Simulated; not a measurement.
# NaCl (001) on SrNbO3(001): work function and capacitance, part 2 of 7

Aim: how a film of NaCl (001) changes the work function of SrNbO3(001), and how thick it looks to a field.

Plane-wave DFT, PBE-D3(BJ), built-in PAW.

So far, work function, upper face (eV): step 2 (the bare metal) 2.03.

### Step 3. Film on the metal, relaxed, 17 atoms, units 1

System of this step: 1 unit of NaCl (001) on SrNbO3(001). The cell holds 17 atoms: 3 Sr, 9 O, 3 Nb, 1 Na and 1 Cl. Its edges and angles: a = 3.988 Å, b = 3.988 Å, c = 31.579 Å, α = 90.0°, β = 90.0°, γ = 90.0°. Regions: metal, 15 atoms (3 Sr, 9 O and 3 Nb); film, 2 atoms (1 Na and 1 Cl). Vacuum lies along c.

The structure is relaxed first, because levels and dipoles at a surface follow the positions of the outer atoms.

input.yaml reads:

```yaml
crystal:
  lattice:
    - [3.98808225, 0.0, 0.0]
    - [0.0, 3.98808225, 0.0]
    - [0.0, 0.0, 31.5792950595]
  atoms:
    - { symbol: Sr, position: [0.0, 0.0, 0.2849968621] }
    - { symbol: O, position: [0.5, 0.5, 0.2849968621] }
    - { symbol: Nb, position: [0.5, 0.5, 0.3490533589] }
    - { symbol: O, position: [0.0, 0.5, 0.3490533589] }
    - { symbol: O, position: [0.5, 0.0, 0.3490533589] }
    - { symbol: Sr, position: [0.0, 0.0, 0.4131098557] }
    - { symbol: O, position: [0.5, 0.5, 0.4131098557] }
    - { symbol: Nb, position: [0.5, 0.5, 0.4771663524] }
    - { symbol: O, position: [0.0, 0.5, 0.4771663524] }
    - { symbol: O, position: [0.5, 0.0, 0.4771663524] }
    - { symbol: Sr, position: [0.0, 0.0, 0.5412228492] }
    - { symbol: O, position: [0.5, 0.5, 0.5412228492] }
    - { symbol: Nb, position: [0.5, 0.5, 0.605279346] }
    - { symbol: O, position: [0.0, 0.5, 0.605279346] }
    - { symbol: O, position: [0.5, 0.0, 0.605279346] }
    - { symbol: Na, position: [0.5, 0.5, 0.7150031379] }
    - { symbol: Cl, position: [0.0, 0.0, 0.7150031379] }
kpoints:
  mp_grid: { grid: [8, 8, 1] }
hamiltonian:
  xc: pbe
  dispersion: d3bj
scf:
  occupations: { method: fermi_dirac, width: 0.1 }
  convergence: { dr2_threshold: 1.0e-09 }
efield:
  axis: 3
  dipole_correction: true
  ramp_position: 0.97
  ramp_width: 0.06
relax:
  f_tol: 0.005
  max_steps: 90
  constraints: [{ sites: [0, 1, 2, 3, 4, 5, 6] }]
output:
  write_potential: true
  write_density: true
  volumetric_format: npy
```

Run with:

```
$ dft run input.yaml --threads 4 --pin off --max-ram 12288MiB --backend cpu --events-out ev --progress --plain --runs-dir out
```

Numbers of over 12 decimals in the logs are rounded to 6 here.

Output:

```text
[...]
Crystal: 17 atoms, lattice volume = 502.262 Å³
Basis set: ecut = 420 eV, 9825 PW (Γ), exchange–correlation on 54×54×432 points (8 copies of the dense FFT grid, shifted against one another)
Bands: 87, of which v1, the nominal top of the filled ones, is band 70 counted from 1 (69 counted from 0)
Symmetry: 8 space group operations
[...]
k-points: 15 of 64
[...]
SCF iter   1: F=—  HF=-31987.015224 eV  |F-HF|=—  |Δ(HF+E_count)|=         —  Δρ=4.69e-3  dr2=2.02e0  ethr=1.77e-3  p=-0.150 e·Å  D=-5.41e-2 V/Å  ΔV_dip=1.71 eV  dr2_dipole=9.37e-1  V_vac-E_F(+/−)=3.79/2.08 eV  ⟨swp⟩=13.1  Hψ=7858  notcnv=0  defer=3
[...]
SCF iter  15: F=-31986.912511 eV  HF=-31986.912511 eV  |F-HF|=2.00e-10  |Δ(HF+E_count)|=  1.24e-10  Δρ=1.69e-7  dr2=2.84e-10  ethr=1.00e-12  p=-0.025 e·Å  D=-9.18e-3 V/Å  ΔV_dip=0.29 eV  dr2_dipole=8.38e-11  V_vac-E_F(+/−)=2.62/2.33 eV  ⟨swp⟩=8.6  Hψ=7738  notcnv=0
[...]
SCF 1 converged in 15 iterations: F = -31986.912511 eV  dr2 = 2.84e-10
[...]
relax step   1: F+E_penalty+E_count = -31986.91251059 eV  Δ(F+E_penalty+E_count) = +0.000e0 eV  max|allowed force component| = 1.844e0 eV/Å  Δτ_max = 0.0000 Å  (15 SCF iters, accepted)
[...]
SCF iter   1: F=—  HF=-31987.041684 eV  |F-HF|=—  |Δ(HF+E_count)|=         —  Δρ=3.78e-3  dr2=1.04e-1  ethr=6.07e-5  p=-0.025 e·Å  D=-9.18e-3 V/Å  ΔV_dip=0.29 eV  dr2_dipole=1.01e-3  V_vac-E_F(+/−)=2.62/2.33 eV  ⟨swp⟩=2.7  Hψ=5526  notcnv=0  defer=19
[...]
eigensolver tolerance schedule calibrated: the retry pair's looser diagonalisation under-reported the residual by θ = 0.19 (0.11/decade); ethr = c·dr2/N_el runs at the constant in force after the calibration composes with the one it found (an armed cap, an earlier calibration), c = 8.4e-2
[...]
SCF iter   2: F=—  HF=-31987.029595 eV  |F-HF|=—  |Δ(HF+E_count)|=   1.21e-2  Δρ=1.73e-3  dr2=2.45e-2  ethr=6.07e-5  p=0.019 e·Å  D=6.68e-3 V/Å  ΔV_dip=-0.21 eV  dr2_dipole=3.78e-3  V_vac-E_F(+/−)=2.12/2.33 eV  ⟨swp⟩=3.7  Hψ=2791  notcnv=0  defer=21
[...]
SCF iter  12: F=-31987.027429 eV  HF=-31987.027429 eV  |F-HF|=6.08e-10  |Δ(HF+E_count)|=  2.26e-10  Δρ=1.94e-7  dr2=4.63e-10  ethr=1.00e-12  p=0.011 e·Å  D=4.13e-3 V/Å  ΔV_dip=-0.13 eV  dr2_dipole=3.71e-15  V_vac-E_F(+/−)=2.21/2.34 eV  ⟨swp⟩=8.4  Hψ=7609  notcnv=0
[...]
SCF 2 converged in 12 iterations: F = -31987.027429 eV  dr2 = 4.63e-10
relax step   2: F+E_penalty+E_count = -31987.02742893 eV  Δ(F+E_penalty+E_count) = -1.149e-1 eV  max|allowed force component| = 6.012e-1 eV/Å  Δτ_max = 0.1958 Å  (12 SCF iters, accepted)
SCF iter   1: F=—  HF=-31987.072973 eV  |F-HF|=—  |Δ(HF+E_count)|=         —  Δρ=2.78e-3  dr2=3.15e-1  ethr=1.00e-3  p=0.011 e·Å  D=4.13e-3 V/Å  ΔV_dip=-0.13 eV  dr2_dipole=1.10e-1  V_vac-E_F(+/−)=2.17/2.30 eV  ⟨swp⟩=5.3  Hψ=3113  notcnv=0  defer=16
[...]
SCF iter  11: F=-31987.061075 eV  HF=-31987.061075 eV  |F-HF|=3.89e-10  |Δ(HF+E_count)|=  3.46e-10  Δρ=1.30e-7  dr2=9.33e-11  ethr=1.00e-12  p=0.019 e·Å  D=6.87e-3 V/Å  ΔV_dip=-0.22 eV  dr2_dipole=3.23e-13  V_vac-E_F(+/−)=2.13/2.34 eV  ⟨swp⟩=9.2  Hψ=8438  notcnv=0
[...]
SCF 3 converged in 11 iterations: F = -31987.061075 eV  dr2 = 9.33e-11
relax step   3: F+E_penalty+E_count = -31987.06107453 eV  Δ(F+E_penalty+E_count) = -3.365e-2 eV  max|allowed force component| = 6.360e-2 eV/Å  Δτ_max = 0.1917 Å  (11 SCF iters, accepted)
[...]
relax step   4: F+E_penalty+E_count = -31987.06672547 eV  Δ(F+E_penalty+E_count) = -5.651e-3 eV  max|allowed force component| = 5.649e-2 eV/Å  Δτ_max = 0.1607 Å  (10 SCF iters, accepted)
[...]
relax step   5: F+E_penalty+E_count = -31987.06775833 eV  Δ(F+E_penalty+E_count) = -1.033e-3 eV  max|allowed force component| = 2.778e-2 eV/Å  Δτ_max = 0.0866 Å  (10 SCF iters, accepted)
[...]
relax step   6: F+E_penalty+E_count = -31987.06783628 eV  Δ(F+E_penalty+E_count) = -7.795e-5 eV  max|allowed force component| = 9.240e-3 eV/Å  Δτ_max = 0.0250 Å  (9 SCF iters, accepted)
SCF iter   1: F=—  HF=-31987.064548 eV  |F-HF|=—  |Δ(HF+E_count)|=         —  Δρ=3.79e-5  dr2=3.98e-5  ethr=1.05e-7  p=0.013 e·Å  D=4.53e-3 V/Å  ΔV_dip=-0.14 eV  dr2_dipole=1.01e-5  V_vac-E_F(+/−)=2.20/2.34 eV  ⟨swp⟩=2.5  Hψ=2340  notcnv=0  defer=13
[...]
SCF iter   6: F=-31987.067841 eV  HF=-31987.067841 eV  |F-HF|=7.39e-10  |Δ(HF+E_count)|=   3.81e-9  Δρ=2.83e-7  dr2=8.31e-10  ethr=1.00e-12  p=0.013 e·Å  D=4.53e-3 V/Å  ΔV_dip=-0.14 eV  dr2_dipole=1.80e-10  V_vac-E_F(+/−)=2.20/2.34 eV  ⟨swp⟩=9.1  Hψ=8754  notcnv=0
[...]
SCF 7 converged in 6 iterations: F = -31987.067841 eV  dr2 = 8.31e-10
relax step   7: F+E_penalty+E_count = -31987.06784052 eV  Δ(F+E_penalty+E_count) = -4.240e-6 eV  max|allowed force component| = 3.778e-3 eV/Å  Δτ_max = 0.0027 Å  (6 SCF iters, accepted)
NSCF: frozen V_eff on 15 k-points
[...]
SCF converged after 6 iterations
Free energy (F): -31987.067841 eV
[...]
Internal energy: -31986.908013 eV  (E = F + TS)
E sigma→0 (E₀):  -31986.987927 eV
Entropy (-TS):   -0.159828 eV (-9.402 meV/atom)
Fermi energy:    4.694132 eV
Dipole field:    D = 0.004515 V/Å  (p = 0.012532 e·Å, saw-weighted, corrected)
Work function:   Φ+ = 2.2021 eV   Φ− = 2.3444 eV
[...]
--- Forces (eV/Å), atoms counted from 1 ---
  atom   1  Sr     0.00000000     0.00000000     0.53122785
  atom   2  O      0.00000000     0.00000000    -0.23588341
  atom   3  Nb    -0.00000000     0.00000000    -0.86493202
  atom   4  O      0.00000000     0.00000000     0.14502055
  atom   5  O      0.00000000     0.00000000     0.14502055
  atom   6  Sr     0.00000000     0.00000000     0.24117581
  atom   7  O      0.00000000     0.00000000     0.03892589
  atom   8  Nb     0.00000000     0.00000000    -0.00377759
  atom   9  O     -0.00000000     0.00000000     0.00142897
  atom  10  O      0.00000000     0.00000000     0.00142897
  atom  11  Sr     0.00000000     0.00000000    -0.00090536
  atom  12  O      0.00000000     0.00000000     0.00202594
  atom  13  Nb    -0.00000000     0.00000000    -0.00302252
  atom  14  O     -0.00000000     0.00000000     0.00128294
  atom  15  O     -0.00000000     0.00000000     0.00128294
  atom  16  Na    -0.00000000     0.00000000    -0.00011934
  atom  17  Cl     0.00000000     0.00000000    -0.00015352
  max |Σ_I F_I| component: 2.66e-5 eV/Å
--- Band table (eV; the first three rows and the last of 15) ---
  k-point 0: bands = [... 66 lower, 0.8837, 0.8837, 3.4191, 3.6779, 3.7104, 3.7104, 3.9214, 4.4694, ... 13 higher]
  k-point 1: bands = [... 66 lower, 0.7208, 0.7461, 3.7283, 3.8520, 4.0493, 4.0934, 4.3394, 4.5908, ... 13 higher]
  k-point 2: bands = [... 66 lower, 0.5312, 0.8098, 3.8133, 4.7067, 4.7760, 4.8468, 5.0034, 5.0207, ... 13 higher]
  k-point 14: bands = [... 66 lower, 1.0745, 1.5714, 5.9351, 6.2847, 6.2847, 6.4999, 6.4999, 6.8322, ... 13 higher]
--- Relaxed structure (7 steps of the walk, 7 accepted, 0 SCFs on fresh bases) ---
  F+E_penalty+E_count = -31987.06784052 eV   max|allowed force component| = 3.778e-3 eV/Å
  atoms:
    - { symbol: Sr, position: [0.0, 0.0, 0.2849968621] }
    - { symbol: O, position: [0.5, 0.5, 0.2849968621] }
    - { symbol: Nb, position: [0.5, 0.5, 0.3490533589] }
    - { symbol: O, position: [0.0, 0.5, 0.3490533589] }
    - { symbol: O, position: [0.5, 0.0, 0.3490533589] }
    - { symbol: Sr, position: [0.0, 0.0, 0.4131098557] }
    - { symbol: O, position: [0.5, 0.5, 0.4131098557] }
    - { symbol: Nb, position: [0.5, 0.5, 0.477454] }
    - { symbol: O, position: [0, 0.5, 0.477228] }
    - { symbol: O, position: [0.5, 0.0, 0.477228] }
    - { symbol: Sr, position: [0, 0.0, 0.545683] }
    - { symbol: O, position: [0.5, 0.5, 0.541747] }
    - { symbol: Nb, position: [0.5, 0.5, 0.603253] }
    - { symbol: O, position: [0, 0.5, 0.604703] }
    - { symbol: O, position: [0.5, 0.0, 0.604703] }
    - { symbol: Na, position: [0.5, 0.5, 0.732102] }
    - { symbol: Cl, position: [0, 0.0, 0.730386] }
```

Elapsed: 2.5 min, on 4 threads of Arm Neoverse V1, shared host; peak memory 1.5 GiB; 9.9 min of CPU time.

Step by step:

| step | energy less that of the first step (eV) | largest force component (eV/Å) |
| --- | --- | --- |
| 1 | 0.0000 | 1.8440 |
| 2 | -0.1149 | 0.6012 |
| 3 | -0.1486 | 0.0636 |
| 4 | -0.1542 | 0.0565 |
| 5 | -0.1552 | 0.0278 |
| 6 | -0.1553 | 0.0092 |
| 7 | -0.1553 | 0.0038 |

Forces are held to the 8 operations that the run works with; a distortion that breaks them can't arise in this run.

The atoms that moved most (Å):

| atom | dx | dy | dz | length |
| --- | --- | --- | --- | --- |
| Na16 | 0.000 | 0.000 | 0.540 | 0.540 |
| Cl17 | 0.000 | 0.000 | 0.486 | 0.486 |
| Sr11 | 0.000 | 0.000 | 0.141 | 0.141 |
| Nb13 | 0.000 | 0.000 | -0.064 | 0.064 |
| O15 | 0.000 | 0.000 | -0.018 | 0.018 |
| O14 | 0.000 | 0.000 | -0.018 | 0.018 |
| O12 | 0.000 | 0.000 | 0.017 | 0.017 |
| Nb8 | 0.000 | 0.000 | 0.009 | 0.009 |

Numbers from this step:

```yaml
energy_at_zero_smearing: -31986.9879 eV
work_function_upper_face: 2.202 eV
work_function_lower_face: 2.344 eV
dipole_along_the_normal: 0.01253 e·Å
step_between_the_vacuum_levels: -0.1423 eV
```

Running mean over 4.046 and then 2.82 Å of the planar mean; the ramp of the sawtooth is left out. The electron's electrostatic potential energy less the Fermi level by z:

z (Å), electron's electrostatic potential energy less the Fermi level (eV) and a bar from the least value:
```
      3.5        2.3 ##############################
      4.0        2.2 ##############################
      4.5        2.2 ##############################
      5.0        2.0 #############################
      5.5        1.6 ############################
      6.0        0.8 ###########################
      6.5       -0.2 ########################
      7.0       -1.4 #####################
      7.5       -2.7 ##################
      8.0       -4.3 ##############
      8.5       -5.9 ##########
      9.0       -7.2 #######
      9.5       -8.3 #####
     10.0       -9.3 ##
     10.5       -9.9 #
     11.0      -10.2 
     11.5      -10.2 
     12.0      -10.3 
     12.5      -10.2 
     13.0      -10.2 
     13.5      -10.1 
     14.0      -10.0 #
     14.5      -10.0 #
     15.0       -9.9 #
     15.5      -10.0 #
     16.0      -10.0 #
     16.5      -10.1 
     17.0      -10.1 
     17.5       -9.9 #
     18.0       -9.4 ##
     18.5       -8.4 ####
     19.0       -7.3 #######
     19.5       -6.1 ##########
     20.0       -4.9 #############
     20.5       -3.7 ################
     21.0       -2.9 #################
     21.5       -2.5 ###################
     22.0       -2.1 ####################
     22.5       -1.8 ####################
     23.0       -1.7 ####################
     23.5       -1.6 #####################
     24.0       -1.2 ######################
     24.5       -0.6 #######################
     25.0        0.1 #########################
     25.5        0.8 ##########################
     26.0        1.4 ############################
     26.5        1.9 #############################
     27.0        2.1 ##############################
     27.5        2.2 ##############################
     28.0        2.2 ##############################
```

The relaxation took 7 steps and lowered the energy by 0.16 eV; the largest force on the free atoms ends at 0.0038 eV/Å.

The work function is now 2.20 eV, +0.17 eV from the bare metal.

### Step 4. Atoms held, 17 atoms, units 1, field 0.1 V/Å

A sawtooth potential applies the field, turning back in the middle of the vacuum. With the dipole correction the typed value is the field outside the slab. The induced dipole is small, so the SCF threshold is tight.

input.yaml reads:

```yaml
crystal:
  lattice:
    - [3.98808225, 0.0, 0.0]
    - [0.0, 3.98808225, 0.0]
    - [0.0, 0.0, 31.5792950595]
  atoms:
    - { symbol: Sr, position: [0.0, 0.0, 0.2849968621] }
    - { symbol: O, position: [0.5, 0.5, 0.2849968621] }
    - { symbol: Nb, position: [0.5, 0.5, 0.3490533589] }
    - { symbol: O, position: [0.0, 0.5, 0.3490533589] }
    - { symbol: O, position: [0.5, 0.0, 0.3490533589] }
    - { symbol: Sr, position: [0.0, 0.0, 0.4131098557] }
    - { symbol: O, position: [0.5, 0.5, 0.4131098557] }
    - { symbol: Nb, position: [0.5, 0.5, 0.4774542523] }
    - { symbol: O, position: [0.0, 0.5, 0.477227692] }
    - { symbol: O, position: [0.5, 0.0, 0.477227692] }
    - { symbol: Sr, position: [0.0, 0.0, 0.5456828605] }
    - { symbol: O, position: [0.5, 0.5, 0.541747252] }
    - { symbol: Nb, position: [0.5, 0.5, 0.6032532599] }
    - { symbol: O, position: [0.0, 0.5, 0.604703092] }
    - { symbol: O, position: [0.5, 0.0, 0.604703092] }
    - { symbol: Na, position: [0.5, 0.5, 0.7321022384] }
    - { symbol: Cl, position: [0.0, 0.0, 0.7303864623] }
kpoints:
  mp_grid: { grid: [8, 8, 1] }
hamiltonian:
  xc: pbe
  dispersion: d3bj
scf:
  occupations: { method: fermi_dirac, width: 0.1 }
  convergence: { dr2_threshold: 1.0e-10 }
efield:
  axis: 3
  dipole_correction: true
  ramp_position: 0.97
  ramp_width: 0.06
  amplitude: 0.1
output:
  write_potential: true
  write_density: true
  volumetric_format: npy
```

Output:

```text
[...]
Crystal: 17 atoms, lattice volume = 502.262 Å³
Basis set: ecut = 420 eV, 9825 PW (Γ)
Bands: 87, of which v1, the nominal top of the filled ones, is band 70 counted from 1 (69 counted from 0)
Symmetry: 8 space group operations
[...]
k-points: 15 of 64
[...]
SCF iter   1: F=—  HF=-32010.085243 eV  |F-HF|=—  |Δ(HF+E_count)|=         —  Δρ=1.18e-1  dr2=8.83e1  ethr=3.10e-3  p=0.152 e·Å  D=5.48e-2 V/Å  ΔV_dip=-1.73 eV  dr2_dipole=1.27e0  V_vac-E_F(+/−)=5.53/4.36 eV  ⟨swp⟩=12.5  Hψ=7555  notcnv=0
[...]
SCF iter  21: F=-31987.074920 eV  HF=-31987.074920 eV  |F-HF|=6.55e-11  |Δ(HF+E_count)|=  1.09e-10  Δρ=4.31e-8  dr2=2.30e-11  ethr=1.00e-12  p=0.175 e·Å  D=6.31e-2 V/Å  ΔV_dip=-1.99 eV  dr2_dipole=3.79e-14  V_vac-E_F(+/−)=2.86/1.95 eV  ⟨swp⟩=20.3  Hψ=5945  notcnv=0
[...]
SCF 1 converged in 21 iterations: F = -31987.074920 eV  dr2 = 2.30e-11
[...]
SCF converged after 21 iterations
Free energy (F): -31987.074920 eV
[...]
Internal energy: -31986.917056 eV  (E = F + TS)
E sigma→0 (E₀):  -31986.995988 eV
Entropy (-TS):   -0.157863 eV (-9.286 meV/atom)
Fermi energy:    4.616106 eV
Dipole field:    D = 0.063062 V/Å  (p = 0.175040 e·Å, saw-weighted, corrected)
Work function:   not extracted (applied field tilts the vacuum); planar V_es + V_field profile in the machine report
[...]
--- Band table (eV; the first three rows and the last of 15) ---
  k-point 0: bands = [... 66 lower, 0.8070, 0.8070, 3.3416, 3.5997, 3.6326, 3.6326, 3.8430, 4.3726, ... 13 higher]
  k-point 1: bands = [... 66 lower, 0.6440, 0.6770, 3.6504, 3.7746, 3.9719, 4.0152, 4.2611, 4.4971, ... 13 higher]
  k-point 2: bands = [... 66 lower, 0.4575, 0.7404, 3.7354, 4.6296, 4.6987, 4.7685, 4.9139, 4.9425, ... 13 higher]
  k-point 14: bands = [... 66 lower, 0.9960, 1.4951, 5.8835, 6.2076, 6.2076, 6.4251, 6.4251, 6.7597, ... 13 higher]
```

The job ended after 56 s (4 threads; peak memory 1.6 GiB; 3.7 min of CPU time).

Reading the cycles: dr2 is the Hartree energy of the density residual (eV), the measure of convergence; HF is the Harris–Foulkes estimate of the energy, which meets the free energy F at convergence.

This step gave:

```yaml
energy_at_zero_smearing: -31986.9960 eV
dipole_along_the_normal: 0.1750 e·Å
```

The dipole is 0.175 e·Å.

### Step 5. Atoms held, 17 atoms, units 1, field -0.1 V/Å

Edit input.yaml of step 4 so:

```diff
@@ -36,3 +36,3 @@
   ramp_width: 0.06
-  amplitude: 0.1
+  amplitude: -0.1
 output:
```

Output:

```text
[...]
Crystal: 17 atoms, lattice volume = 502.262 Å³
Basis set: ecut = 420 eV, 9825 PW (Γ)
Bands: 87, of which v1, the nominal top of the filled ones, is band 70 counted from 1 (69 counted from 0)
Symmetry: 8 space group operations
[...]
k-points: 15 of 64
[...]
SCF iter   1: F=—  HF=-32010.116356 eV  |F-HF|=—  |Δ(HF+E_count)|=         —  Δρ=1.18e-1  dr2=8.85e1  ethr=3.10e-3  p=-0.152 e·Å  D=-5.48e-2 V/Å  ΔV_dip=1.73 eV  dr2_dipole=1.53e0  V_vac-E_F(+/−)=4.38/5.57 eV  ⟨swp⟩=12.5  Hψ=7531  notcnv=0
[...]
SCF iter  21: F=-31987.072467 eV  HF=-31987.072467 eV  |F-HF|=1.82e-10  |Δ(HF+E_count)|=  6.18e-11  Δρ=3.82e-8  dr2=1.35e-11  ethr=1.00e-12  p=-0.152 e·Å  D=-5.49e-2 V/Å  ΔV_dip=1.73 eV  dr2_dipole=5.36e-14  V_vac-E_F(+/−)=1.53/2.71 eV  ⟨swp⟩=20.3  Hψ=5402  notcnv=0
SCF 1 converged in 21 iterations: F = -31987.072467 eV  dr2 = 1.35e-11
[...]
SCF converged after 21 iterations
Free energy (F): -31987.072467 eV
[...]
Internal energy: -31986.910895 eV  (E = F + TS)
E sigma→0 (E₀):  -31986.991681 eV
Entropy (-TS):   -0.161572 eV (-9.504 meV/atom)
Fermi energy:    4.756511 eV
Dipole field:    D = -0.054889 V/Å  (p = -0.152353 e·Å, saw-weighted, corrected)
Work function:   not extracted (applied field tilts the vacuum); planar V_es + V_field profile in the machine report
[...]
--- Band table (eV; the first three rows and the last of 15) ---
  k-point 0: bands = [... 66 lower, 0.9459, 0.9459, 3.4810, 3.7406, 3.7727, 3.7727, 3.9846, 4.5512, ... 13 higher]
  k-point 1: bands = [... 66 lower, 0.7830, 0.7978, 3.7907, 3.9137, 4.1114, 4.1561, 4.4026, 4.6691, ... 13 higher]
  k-point 2: bands = [... 66 lower, 0.5890, 0.8617, 3.8759, 4.7683, 4.8374, 4.9095, 5.0784, 5.0834, ... 13 higher]
  k-point 14: bands = [... 66 lower, 1.1369, 1.6333, 5.9795, 6.3460, 6.3460, 6.5587, 6.5587, 6.8886, ... 13 higher]
```

It took 57 s on 4 threads; peak memory 1.6 GiB; 3.7 min of CPU time.

This step gave:

| Item | Value |
| --- | --- |
| energy at zero smearing | -31986.9917 eV |
| dipole along the normal | -0.1524 e·Å |

The dipole is -0.152 e·Å.

(Continued in part 3 of 7.)

[Logs are printed without paths, hosts, clocks, repeated set-up lines and the standing remarks that a program may print on its own settings, such as how far it seeks lower states.]

[Hosts, paths, dates, database ids (printed as entryN), source tags and the programs' standing remarks are cut or masked in the printed files.]

[Maps of the electrostatic potential energy from the program leave out the sawtooth potential of an applied field or a dipole correction, so their vacuum need not be flat; planar profiles and work functions include it.]
